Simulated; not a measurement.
Computed results, one entry a study. Some values are withheld and marked by numbers in brackets.

```cif
data_zrpbo3
_symmetry_space_group_name_H-M 'Pm-3m'
_symmetry_Int_Tables_number 221
_cell_length_a 4.1084
_cell_length_b 4.1084
_cell_length_c 4.1084
_cell_angle_alpha 90.000
_cell_angle_beta 90.000
_cell_angle_gamma 90.000
_cell_volume 69.35
loop_
_atom_site_label
_atom_site_type_symbol
_atom_site_symmetry_multiplicity
_atom_site_Wyckoff_symbol
_atom_site_fract_x
_atom_site_fract_y
_atom_site_fract_z
_atom_site_occupancy
Pb1 Pb 1 a 0.00000 0.00000 0.00000 1
Zr1 Zr 1 b 0.50000 0.50000 0.50000 1
O1 O 3 c 0.50000 0.50000 0.00000 1
_calc_subject 'ZrPbO3 (model cell, started as cubic perovskite with Zr in the octahedra): phonons and vibrational spectra'
_calc_method 'DFT LDA, scalar-relativistic, plane waves, PAW; PAW set soft_1'
_calc_program 'unnamed code'
_calc_settings_of_one_run 'cutoff 420 eV, 12×12×12 k-mesh, 4×4×4 q-mesh, fixed occupations, PAW set soft 1'
_calc_cost '6 runs, 45 min in all on 4 threads of Arm Neoverse V1, shared host (the runs of this entry)'
_calc_notes 'The program’s warnings: vibrations at or below zero. Spin-orbit coupling is left out, which can matter for the heavy elements here. The PAW files were made for PBE and serve the other functionals too. The starting cell was built on a prototype and not taken from a measurement, so the phase need not exist. These are harmonic frequencies at zero temperature: anharmonic shifts, linewidths and thermal expansion are left out.'
_calc_space_group_after_relaxation_within_0p01_a 'Pm-3m'
_calc_volume_per_atom '13.9 Å³'
_calc_gap_on_the_k_mesh '2.37 eV'
_calc_highest_optical_mode_at_the_zone_centre_no_lo_to_term '[2]'
_calc_top_of_the_zone_centre_spectrum_with_the_field '[1]'
_calc_lowest_optical_zone_centre_mode '-143 cm⁻¹'
_calc_mean_high_frequency_dielectric_constant '6.93'
_calc_largest_born_charge_third_of_the_trace '5.92 e'
_calc_lowest_mode_on_the_q_mesh_acoustic_modes_at_gamma_apart '-193 cm⁻¹'
_calc_highest_frequency_on_the_path_or_at_a_solved_wavevector '858 cm⁻¹'
_calc_imaginary_modes_on_the_4x4x4_q_mesh 'yes'
```

Q: Give the missing entries.

[1] top of the zone-centre spectrum with the field (ZrPbO3 (model cell, started as cubic perovskite with Zr in the octahedra)): 708 cm⁻¹. With the macroscopic field of the longitudinal modes the top of the zone-centre spectrum lies at 708 cm⁻¹, against 575 cm⁻¹ without it.
[2] highest optical mode at the zone centre (no LO-TO term) (ZrPbO3 (model cell, started as cubic perovskite with Zr in the octahedra)): 575 cm⁻¹. Without the field, the optical modes at Γ span -143 to 575 cm⁻¹ (negative means imaginary).

[Logs are printed without paths, hosts, clocks, repeated set-up lines and the standing remarks that a program may print on its own settings, such as how far it seeks lower states.]

[Hosts, paths, dates, database ids (printed as entryN), source tags and the programs' standing remarks are cut or masked in the printed files.]
